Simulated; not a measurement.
# Band gap of MoS2/MoS2/MoS2 (multilayer of trigonal-prismatic sheets) from density functionals to GW, part 2 of 2

Wanted: a ladder of band gaps for MoS2/MoS2/MoS2 (multilayer of trigonal-prismatic sheets), from density functionals to G0W0.

Density functionals, hybrids and G0W0, plane waves, PAW. Known limits of the many-body steps: finite bands, screening cutoff and k mesh; no spin-orbit coupling in G0W0; screening cutoff under 40 eV in some runs.

So far. Step 3 (PBE+SOC on the 9×9×1 mesh): Over mesh and listed points the gap is 0.997 eV, from k = Γ to k = (0.167, 0.167, 0.000). The least direct gap found is 1.677 eV, at k = (0.333, 0.333, 0.000). On the 9×9×1 mesh alone the same run gives 1.074 eV, so that mesh misses an edge of PBE+SOC: 1.074 − 0.997 = +0.077 eV. PBE+SOC against PBE: 0.997 − 1.005 = −0.008 eV, with the same mesh, set of files (read in its fully relativistic form for the spin-orbit run) and cutoff, and both edges at the same k points.

## Step 5: G0W0@PBE, 9×9×1 mesh, 614 empty bands, screening to 70 eV

G0W0 replaces the xc potential by a self-energy built once from the orbitals of the start. Levels are corrected in the window of bands that the input names, at points of the mesh.

This step: G0W0 on PBE, plane waves, PAW.

The input, input.yaml:

```yaml
crystal:
  lattice:
    - [3.1509200992, 0.0, 0.0]
    - [-1.5754600496, 2.7287768512, 0.0]
    - [0.0, 0.0, 53.7]
  atoms:
    - { symbol: Mo, position: [0.3333333333, 0.6666666667, 0.3872916355] }
    - { symbol: S, position: [0.6666666667, 0.3333333333, 0.4164551226] }
    - { symbol: S, position: [0.6666666667, 0.3333333333, 0.3580969431] }
    - { symbol: Mo, position: [0.6666666667, 0.3333333333, 0.5] }
    - { symbol: S, position: [0.3333333333, 0.6666666667, 0.5291484204] }
    - { symbol: S, position: [0.3333333333, 0.6666666667, 0.4708515796] }
    - { symbol: Mo, position: [0.3333333333, 0.6666666667, 0.6127083645] }
    - { symbol: S, position: [0.6666666667, 0.3333333333, 0.6419030569] }
    - { symbol: S, position: [0.6666666667, 0.3333333333, 0.5835448774] }
  periodic: [true, true, false]
kpoints:
  mp_grid: { grid: [9, 9, 1] }
hamiltonian:
  xc: pbe
scf:
  occupations: { method: fixed }
  convergence: { dr2_threshold: 1.0e-10 }
gw:
  n_empty_bands: 614
  ecut_chi: 70.0
  qp_bands: [v3, c3]
  qp_kpoints: band_edges
  screening: { model: contour_deformation }
```

Command:

```bash
$ dft run input.yaml --threads 3 --pin off --max-ram 92160MiB --backend cuda --events-out ev --progress --plain --runs-dir out --devices 1 --max-vram 13GiB  # rebuilt from the run's record
```

Numbers of over 12 decimals in the logs are rounded to 6 here.

Log:

```text
GPUs: using 1 of 1 available (devices: 1).
[...]
GPU FFT provider: cuFFT
GPU libraries: cuBLAS 13.8.2, cuFFT 12.4.0, cuSOLVER 12.3.4
Crystal: 9 atoms, lattice volume = 461.721 Å³
Basis set: ecut = 420 eV, 8939 PW (Γ)
Bands: 48, of which v1, the nominal top of the filled ones, is band 39 counted from 1 (38 counted from 0)
Symmetry: 12 space group operations
[...]
k-points: 12 of 81 (time reversal used)
[...]
1    38     -5.8201   -19.2474     1.1943   -18.1128  0.7355    -5.7603    -5.7603  root
[...]
11    39     -5.8674   -19.3775     0.5382   -19.0329  0.7349    -5.6743    -5.6738  root
    11    40     -4.1470   -16.2284    -3.6305   -20.5851  0.7343    -3.4103    -3.4208  root
    11    41     -4.1364   -16.2201    -3.6272   -20.5896  0.7296    -3.3823    -3.3941  root
    11    42     -4.1354   -16.2163    -3.6269   -20.5853  0.7296    -3.3815    -3.3933  root
[key lines of the parts left out:]
SCF converged after 12 iterations
Free energy (F): -20288.283803 eV
Fermi energy:    -5.300592 eV
```

It took 5 min on 1 × NVIDIA H100 80GB HBM3 (shared by 6 runs) with 3 threads of AMD EPYC 7R13 (Zen 3), shared host; peak memory 3.4 GiB; 8.3 min of CPU time.

Numbers from this step:

| Item | Value |
| --- | --- |
| bands summed | 653 |
| plane waves in the screening matrix | 601 |
| G0W0 gap over the corrected points | 1.532 eV |
| k of the valence top | 0, 0, 0 |
| k of the conduction bottom | 0.1111, 0.2222, 0 |
| starting gap on the mesh | 1.081 eV |
| Z at the valence top | 0.7374 |
| Z at the conduction bottom | 0.7420 |
| least direct G0W0 gap over the corrected points | 2.253 eV |

Over 11 of 12 irreducible mesh points the G0W0 gap is 1.532 eV, from k = Γ to k = (0.111, 0.222, 0.000). The PBE gap of this run on the mesh is 1.081 eV. The two states that bound the G0W0 gap lie that far apart at the start, so the correction of the gap is 1.532 − 1.081 = +0.451 eV.

## Step 6: Gap and time by level

Each gap is the least one over the points named; times are wall times on shared hosts, not benchmarks. A G0W0 time includes the run's own self-consistent start. Runs with listed points see these and the mesh alone, so an edge that moves elsewhere is missed. Rows marked * are further runs, not shown as steps, whose inputs differ from the G0W0 step on the same start in the columns given; solver thresholds can differ too.

| level | mesh | files, cutoff | bands summed, screening | points | gap (eV) | valence top | conduction bottom | least direct gap (eV) | time |
| --- | --- | --- | --- | --- | --- | --- | --- | --- | --- |
| PBE | 9×9×1 | soft_2 PAW, 420 eV | - | mesh and path | 1.005 | Γ | (0.167, 0.167, 0.000) | 1.720 | 11 s |
| PBE+SOC | 9×9×1 | soft_2 PAW, 420 eV | - | mesh and listed points | 0.997 | Γ | (0.167, 0.167, 0.000) | 1.677 | 8.6 s |
| HSE06 | 9×9×1 | soft_2 PAW, 420 eV | - | mesh and listed points | 1.580 | Γ | (0.167, 0.167, 0.000) | 2.188 | 1.7 min |
| G0W0@PBE* | 9×9×1 | soft_2 PAW, 420 eV | 284, 38 eV | 11 of 12 irreducible mesh points | 1.481 | Γ | (0.111, 0.222, 0.000) | 2.273 | 2.3 min |
| G0W0@PBE | 9×9×1 | soft_2 PAW, 420 eV | 653, 70 eV | 11 of 12 irreducible mesh points | 1.532 | Γ | (0.111, 0.222, 0.000) | 2.253 | 5 min |

## Step 7: What came out

```
PBE, over mesh and path                                            : 1.005 eV
PBE+SOC, over mesh and listed points                               : 0.997 eV
HSE06, over mesh and listed points                                 : 1.580 eV
G0W0@PBE (653 bands, 9×9×1), over 11 of 12 irreducible mesh points : 1.532 eV
known limits                                                       : finite bands, screening cutoff and k mesh; no spin-orbit coupling in G0W0; screening cutoff under 40 eV in some runs
```

**Reading.** The rows run from 0.997 eV (PBE+SOC) to 1.580 eV (HSE06). They differ in bands and screening cutoff of G0W0 and the points over which the gap was sought as well as in level, so only pairs that share these are like for like. PBE+SOC against PBE: 0.997 − 1.005 = −0.008 eV, with the same mesh, set of files (read in its fully relativistic form for the spin-orbit run) and cutoff, and both edges at the same k points. The spin-orbit run sees mesh and listed points alone, so its gap is an upper bound: the coupling can move an edge off these points, the more so as this crystal has no centre of inversion, and the change over the zone, its sign included where it is small, is not known. HSE06 against PBE: 1.580 − 1.005 = +0.575 eV, with the same mesh, files and cutoff, and both edges at the same k points. G0W0@PBE (653 bands, 9×9×1) moves the gap of its own start on the mesh by 1.532 − 1.081 = +0.451 eV, between the same two levels. Over mesh and path, PBE puts the conduction bottom at k = (0.167, 0.167, 0.000), where no G0W0 correction was computed. The G0W0 gap over the whole zone is therefore not known from this run; at its settings it can only be equal to or under the 1.532 eV found, and no correction is carried over from another point. For the start itself the gap is 1.005 eV over mesh and path and 1.081 eV on the mesh of the G0W0 run. What spin-orbit coupling does to the G0W0 levels was not computed, so no sum with the G0W0 gap is formed. For G0W0@PBE: from 284 bands and 38 eV to 653 bands and 70 eV the gap moves by 1.532 − 1.481 = +0.051 eV; bands and screening cutoff rise together, so their parts are not told apart. Two runs can't test a law of convergence, so the limit is not known. The G0W0 runs are scalar-relativistic. No pair of G0W0 runs that differ in the mesh alone is shown (9×9×1 is a supercell whose nearest images lie 28 Å apart), so the error from the mesh is not known here. G0W0 is shown with one set of atomic data (soft_2 PAW), so the error from the files is not known here. A screening cutoff under 40 eV is crude: G0W0@PBE with 284 bands at 38 eV.

[Paths, hosts, dates, memory and timing lines, banners, echoed tables and standing remarks are left out of the program output.]

[Logs are printed without paths, hosts, clocks, repeated set-up lines and the standing remarks that a program may print on its own settings, such as how far it seeks lower states.]

[Runs of the session that timed out or met a known fault of the program may be left out.]

[Cells called generated may have been cut or substituted from an entry of the Crystallography Open Database or the Materials Project.]

[Hosts, paths, dates, database ids (printed as entryN), source tags and the programs' standing remarks are cut or masked in the printed files.]
